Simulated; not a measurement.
# What ScI3 (model cell, started as ReO3 type) distorts into, part 3 of 3

Which phase does ScI3 (model cell, started as ReO3 type) fall into along its unstable mode, and how much energy does it gain?

DFT PBEsol, scalar-relativistic, plane waves, PAW.

So far. Step 5 (Energy along the mode, all amplitudes (two of the runs …): The lowest of the steps tried is the last one, at 0.6 Å, 22.0 meV/atom below the parent; the bottom of the well need not coincide with a step. Step 7 (The new phase in its own primitive cell): The largest force component left is 0.020 meV/Å and the pressure is -0.001 GPa, within the tolerances set. The cell now holds 42.15 Å³/atom. The relaxed cell has a = 7.701, c = 5.686 Å (conventional setting).

The structure was built from a prototype and need not be the compound's stable phase.

## 8. Modes of the new phase, k-mesh 4×4×6

A relaxed structure may still be a saddle point, so its zone-centre modes are computed. The response to a homogeneous field gives the Born charges and the dielectric tensor.

Input file input.yaml:

```yaml
crystal:
  lattice:
    - [7.7005760731, 0.0, 0.0]
    - [0.0, 7.7005760731, 0.0]
    - [0.0, 0.0, 5.6858152004]
  atoms:
    - { symbol: Sc, position: [0.5, 0.5, 0.0] }
    - { symbol: Sc, position: [0.0, 0.0, 0.0] }
    - { symbol: I, position: [0.5, 0.5, 0.5] }
    - { symbol: I, position: [0.0, 0.0, 0.5] }
    - { symbol: I, position: [0.8262624112, 0.6737375888, 0.0] }
    - { symbol: I, position: [0.1737375888, 0.3262624112, 0.0] }
    - { symbol: I, position: [0.3262624112, 0.8262624112, 0.0] }
    - { symbol: I, position: [0.6737375888, 0.1737375888, 0.0] }
kpoints:
  mp_grid: { grid: [4, 4, 6] }
hamiltonian:
  xc: pbesol
scf:
  occupations: { method: fixed }
output:
  eigenvalues: true
phonons:
  method: dfpt
  dielectric: true
  rigid_motions: translations
```

The run is started by

```
$ dft run input.yaml --threads 4 --pin off --max-ram 7168MiB --backend cpu --events-out ev --progress --plain --runs-dir out
```

Numbers of over 12 decimals in the logs are rounded to 6 here.

The log of the run:

```text
[...]
Crystal: 8 atoms, lattice volume = 337.162 Å³
Basis set: ecut = 420 eV, 6591 PW (Γ), exchange–correlation on 108×108×80 points (8 copies of the dense FFT grid, shifted against one another)
Bands: 75, of which v1, the nominal top of the filled ones, is band 62 counted from 1 (61 counted from 0)
Symmetry: 16 space group operations
k-points: 52 of 96 (irreducible under 1 space group operation, time reversal used)
[...]
SCF iter   1: F=—  HF=-48825.272185 eV  |F-HF|=—  |Δ(HF+E_count)|=         —  Δρ=2.39e-3  dr2=3.34e-2  ethr=1.77e-3  ⟨swp⟩=5.1  Hψ=13139  notcnv=0  defer=525
[...]
SCF iter  10: F=-48825.262359 eV  HF=-48825.262359 eV  |F-HF|=4.07e-10  |Δ(HF+E_count)|=   3.00e-9  Δρ=1.40e-7  dr2=9.29e-11  ethr=1.00e-12  ⟨swp⟩=18.5  Hψ=30038  notcnv=0
SCF 1 converged in 10 iterations: F = -48825.262359 eV  dr2 = 9.29e-11
[...]
DFPT response loops at Γ: preconditioner auto → none (the input reference at scf.mixing.eps_inf says where Resta's filter doesn't serve); β = 0.50; Broyden in place of MSR1
── the response to a field inside a basis, on 8×8×10 k-points: an SCF that follows is theirs, and a resumed run solves both again ──
Bands: 63, of which v1, the nominal top of the filled ones, is band 62 counted from 1 (61 counted from 0)
k-points: 50 of 640
[...]
Eigensolver: Dense (50 Hₖ)
SCF iter   1: F=—  HF=-48825.083692 eV  |F-HF|=—  |Δ(HF+E_count)|=         —  Δρ=4.92e-4  dr2=2.67e-4  ethr=1.00e-1
[...]
SCF iter   6: F=-48825.083397 eV  HF=-48825.083397 eV  |F-HF|=4.73e-8  |Δ(HF+E_count)|=   1.83e-7  Δρ=1.36e-6  dr2=2.16e-8  ethr=1.07e-10
SCF 1 converged in 6 iterations: F = -48825.083397 eV  dr2 = 2.16e-8
[...]
WARN: field response: ε∞ stands inside a basis, on 8×8×10 points; the force constants stand on the 4×4×6 k-mesh, whose period is 12.31 times the interband length at k = (0.0000, 0.0000, 0.0000), direct gap 1.468 eV, under 14: take them and everything formed from them as unconverged, and compare with a denser kpoints.mp_grid
SCF converged after 10 iterations
Free energy (F): -48825.262359 eV
[...]
Internal energy: -48825.262359 eV  (E = F + TS)
E sigma→0 (E₀):  -48825.262359 eV
Fermi energy:    4.213420 eV
[...]
--- Band table (eV; the first three rows and the last of 52) ---
  k-point 0: bands = [... 58 lower, 3.3719, 3.5198, 3.9248, 3.9248, 5.3927, 5.3927, 5.5227, 5.9051, ... 9 higher]
  k-point 1: bands = [... 58 lower, 3.3551, 3.3551, 3.9192, 3.9192, 5.5259, 5.6952, 5.6952, 5.9067, ... 9 higher]
  k-point 2: bands = [... 58 lower, 3.7852, 3.7852, 4.0456, 4.0456, 5.5321, 5.9098, 6.2003, 6.2003, ... 9 higher]
  k-point 51: bands = [... 58 lower, 2.8923, 2.8923, 4.0753, 4.0753, 6.0030, 6.0030, 6.4407, 6.4407, ... 9 higher]
--- Phonons (Γ-DFPT): 6 representative perturbations + reference, on 52 of 96 k-points (Σ response iterations 24) ---
  k mesh reduced under 1 symmetry operation, with k and −k counted as one. Each operation leaves every solved perturbation unchanged. A smaller set is not considered because the run solves the response to a homogeneous field
  ASR residual: 1.406e-4 → 0.000e0 eV/Å²; symmetrization residual: 2.314e-5 eV/Å²
  ASR residual per site (eV/Å²): 1.39e-4 1.39e-4 1.41e-4 1.41e-4 8.72e-5 8.72e-5 8.72e-5 8.72e-5
  Γ frequencies (cm⁻¹): 0.00 0.00 0.00 30.03 30.03 37.97 40.76 40.76 43.93 44.61 44.61 52.53 64.83 64.83 68.54 84.05 108.85 137.58 137.91 142.19 148.31 148.31 215.29 215.29
  ε∞ (high-frequency dielectric tensor):
        6.414517     0.000000     0.000000
        0.000000     6.414517     0.000000
        0.000000     0.000000     6.194070
  ε⁰ (static dielectric tensor: ions relaxed, cell fixed):
       22.504139     0.000000    -0.000000
        0.000000    22.504139     0.000000
       -0.000000     0.000000    49.895047
  ε⁰ − ε∞ (ionic part):
       16.089622     0.000000    -0.000000
        0.000000    16.089622     0.000000
       -0.000000     0.000000    43.700978
  softest optical mode at Γ: 30.03 cm⁻¹; the repairs (sum rule, projections) moved no ω² at Γ by more than (2.06 cm⁻¹)²
  Born effective charges Z* (e; rows j = field, columns β = displacement):
    site 0:
         5.12589   -0.86166    0.00000
         0.86166    5.12589    0.00000
         0.00000    0.00000    5.70086
    site 1:
         5.12589    0.86166    0.00000
        -0.86166    5.12589    0.00000
         0.00000    0.00000    5.70086
    site 2:
        -0.45027    0.10362    0.00000
        -0.10362   -0.45027    0.00000
         0.00000    0.00000   -4.57210
    site 3:
        -0.45027   -0.10362    0.00000
         0.10362   -0.45027    0.00000
         0.00000    0.00000   -4.57210
    site 4:
        -2.33781   -1.73830    0.00000
        -1.73830   -2.33781    0.00000
         0.00000    0.00000   -0.56438
    site 5:
        -2.33781   -1.73830    0.00000
        -1.73830   -2.33781    0.00000
         0.00000    0.00000   -0.56438
    site 6:
        -2.33781    1.73830    0.00000
         1.73830   -2.33781    0.00000
         0.00000    0.00000   -0.56438
    site 7:
        -2.33781    1.73830    0.00000
         1.73830   -2.33781    0.00000
         0.00000    0.00000   -0.56438
  Z* charge neutrality: 1.123e-2 e pre-enforcement
  solved inside a basis spanned on kpoints, on 8×8×10 k-points, taken by the longest dipole's decay: ε∞ is read to err by 2.6e-2, Z* by 1.0e-1 e (field_mesh: kpoints solves on kpoints); Z* is corrected for what the basis lacks
  optical modes at Γ without the LO–TO term, one row a degenerate level:
      ω (cm⁻¹)  modes    IR ((D/Å)²/amu)
         30.03      2             0.5388
         37.97      1             0.0000
         40.76      2             0.5827
         43.93      1            10.1699
         44.61      2             0.0000
         52.53      1             0.0000
         64.83      2             5.8241
[...]
optical modes at Γ + LO–TO along q̂ = [1.0000, 0.0000, 0.0000]:
      ω (cm⁻¹)  modes    IR ((D/Å)²/amu)
[...]
optical modes at Γ + LO–TO along q̂ = [0.0000, 1.0000, 0.0000]:
      ω (cm⁻¹)  modes    IR ((D/Å)²/amu)
[...]
optical modes at Γ + LO–TO along q̂ = [0.0000, 0.0000, 1.0000]:
      ω (cm⁻¹)  modes    IR ((D/Å)²/amu)
[...]
44.61      2             0.0000
         52.53      1             0.0000
         64.83      2             5.8241
         68.54      1             0.0000
         71.33      1             0.8114
         84.05      1             0.0000
        108.85      1             0.0000
        137.91      1             0.0000
        142.19      1             0.0000
        148.31      2            60.1438
        215.29      2             0.8687
        240.49      1            40.3777
```

Run time: 4.5 min. Hardware: 4 threads of Intel Xeon 6975P-C (Granite Rapids), shared host; peak memory 4.6 GiB.

Numbers from this step:

```
sum-rule residual before enforcement                    : 1.41e-4 eV/Å²
miss of the charge sum rule                             : 0.01123 e
estimated error of the dielectric tensor                : 0.02594
estimated error of the Born charges                     : 0.1003 e
point group                                             : 4/mmm
highest optical mode at the zone centre (no LO-TO term) : 215.3 cm⁻¹
lowest optical zone-centre mode                         : 30.03 cm⁻¹
mean high-frequency dielectric constant                 : 6.341
largest Born charge (third of the trace)                : 5.318 e
mean static dielectric constant                         : 31.63
top of the zone-centre spectrum with the field          : 240.5 cm⁻¹
```

Without the LO-TO term. Patterns of degenerate modes are one choice out of their space. The modes at Γ (shares of kinetic energy by element, %):

```
mode  frequency (cm⁻¹)  symmetry  Sc %  I %
   1               0.0  acoustic    11   89
   2               0.0  acoustic    11   89
   3               0.0  acoustic    11   89
   4              30.0        Eu     1   99
   5              30.0        Eu     1   99
   6              38.0       B1u     0  100
   7              40.8        Eu     4   96
   8              40.8        Eu     4   96
   9              43.9       A2u    49   51
  10              44.6        Eg     0  100
  11              44.6        Eg     0  100
  12              52.5       A1u    52   48
  13              64.8        Eu    29   71
  14              64.8        Eu    29   71
  15              68.5       A1g     0  100
  16              84.0       B2g     0  100
  17             108.8       B1g     0  100
  18             137.6       A2u    41   59
  19             137.9       A1u    48   52
  20             142.2       A2g     0  100
  21             148.3        Eu    58   42
  22             148.3        Eu    58   42
  23             215.3        Eu    98    2
  24             215.3        Eu    98    2
```

Displacements in mode 5 (30.0 cm⁻¹), the largest set to 1:
```
Sc1  0.00 -0.23  0.00
Sc2 -0.17 -0.15  0.00
I3   1.00  0.20  0.00
I4  -0.52  0.88  0.00
I5   0.12 -0.14  0.00
I6   0.12 -0.14  0.00
I7  -0.33 -0.34  0.00
I8  -0.33 -0.34  0.00
```

Displacements in mode 8 (40.8 cm⁻¹), the largest set to 1:
```
Sc1 -0.01  0.44  0.00
Sc2 -0.07  0.43  0.00
I3   1.00 -0.77  0.00
I4  -0.84 -0.94  0.00
I5  -0.12  0.36  0.00
I6  -0.12  0.36  0.00
I7   0.06  0.34  0.00
I8   0.06  0.34  0.00
```

Optical modes at the zone centre, without and with the macroscopic field of the longitudinal modes; each column is sorted by frequency, so a row need not hold one and the same mode. Modes with and without the field, by row:

| rank among optical modes | no field (cm⁻¹) | q along (1, 0, 0) (cm⁻¹) | q along (0, 0, 1) (cm⁻¹) |
| --- | --- | --- | --- |
| 1 | 30 | 30 | 30 |
| 2 | 30 | 31.2 | 30 |
| 3 | 38 | 38 | 38 |
| 4 | 40.8 | 40.8 | 40.8 |
| 5 | 40.8 | 41.8 | 40.8 |
| 6 | 43.9 | 43.9 | 44.6 |
| 7 | 44.6 | 44.6 | 44.6 |
| 8 | 44.6 | 44.6 | 52.5 |
| 9 | 52.5 | 52.5 | 64.8 |
| 10 | 64.8 | 64.8 | 64.8 |
| 11 | 64.8 | 68.5 | 68.5 |
| 12 | 68.5 | 72.7 | 71.3 |
| 13 | 84 | 84 | 84 |
| 14 | 108.8 | 108.8 | 108.8 |
| 15 | 137.6 | 137.6 | 137.9 |
| 16 | 137.9 | 137.9 | 142.2 |
| 17 | 142.2 | 142.2 | 148.3 |
| 18 | 148.3 | 148.3 | 148.3 |
| 19 | 148.3 | 212.5 | 215.3 |
| 20 | 215.3 | 215.3 | 215.3 |
| 21 | 215.3 | 235.5 | 240.5 |

Born charge (rows field, columns displacement) (e), principal values of the symmetric part by kind of site:

| atom | atoms with these values | low | middle | high | mean |
| --- | --- | --- | --- | --- | --- |
| Sc1 | 2 | 5.13 | 5.13 | 5.70 | 5.32 |
| I3 | 2 | -4.57 | -0.45 | -0.45 | -1.82 |
| I5 | 4 | -4.08 | -0.60 | -0.56 | -1.75 |

In full for I5:

```
-2.34 -1.74  0.00
-1.74 -2.34  0.00
 0.00  0.00 -0.56
```

High-frequency dielectric tensor:

```
6.41 0.00 0.00
0.00 6.41 0.00
0.00 0.00 6.19
```

Static dielectric tensor (ions relaxed, fixed cell):

```
22.50  0.00  0.00
 0.00 22.50  0.00
 0.00  0.00 49.90
```

Transverse modes. Infrared lines, with heights relative to the strongest:

```csv
position (cm⁻¹),lines merged,relative intensity
30,1,0.9
38,1,0.0
41,1,1.0
44,1,17
45,1,0.0
52,1,0.0
65,1,10
68,1,0.0
84,1,0.0
109,1,0.0
138,2,52
142,1,0.0
148,1,100
215,1,1.4
```

Before it was imposed, the acoustic sum rule was missed by 1.4e-4 eV/Å² and the charge sum rule by 0.011 e. Small misses are needed for a sound result but don't prove that mesh and cutoff are converged. The lowest optical mode is real, 30.0 cm⁻¹.

The log warns of the k mesh: “the force constants stand on the 4×4×6 k-mesh, whose period is 12.31 times the interband length at k = (0.0000, 0.0000, 0.0000), direct gap 1.468 eV, under 14: take them and everything formed from them as unconverged”.

## 9. Results

| Item | Value |
| --- | --- |
| unstable mode of the parent | q = (0, -0.5, -0.5), 30i cm⁻¹ |
| depth at the lowest point sampled | 22.0 meV/atom |
| largest atomic shift at that point | 0.6 Å |
| space group reached (within 0.01 Å) | P4/mbm |
| energy gained over the parent (first relaxation, on the mesh of the frozen mode) | 47.4 meV/atom |
| volume per atom, phase reached | 42.1 Å³ |
| gap on the k-mesh, phase reached | 1.18 eV |
| lowest optical zone-centre mode, phase reached | 30.0 cm⁻¹ |
| highest optical mode at the zone centre (no LO-TO term), phase reached | 215 cm⁻¹ |

**Reading.** Along this mode the structure falls into P4/mbm, 47.4 meV/atom below the parent. At the parent's cell the well is 21.97 meV/atom deep on the steps tried, with its lowest point at a shift of 0.6 Å. That is the last step tried, so the steps alone don't bracket the bottom of the well. Relaxing atoms and cell changes the gain by +25.45 meV/atom against the lowest step (energies at zero smearing). The new phase has no imaginary mode at the zone centre of its cell; other wavevectors were not checked. Of the 4 patterns followed to their end from this parent, this one ends 78.2 meV/atom above the lowest, R-3c. Another end point lies within 1 meV/atom; how such a difference moves with mesh and cutoff was not tested. Each path keeps the symmetry of its pattern, so a lower phase may lie along a pattern not tried. With the field response the log warns that the k mesh is coarse for the force constants too, so the frequencies may not be converged. Spin-orbit coupling is left out, which can matter for the heavy elements here. The starting cell was built on a prototype and not taken from a measurement, so the phase need not exist.

[Logs are printed without paths, hosts, clocks, repeated set-up lines and the standing remarks that a program may print on its own settings, such as how far it seeks lower states.]

[Hosts, paths, dates, database ids (printed as entryN), source tags and the programs' standing remarks are cut or masked in the printed files.]
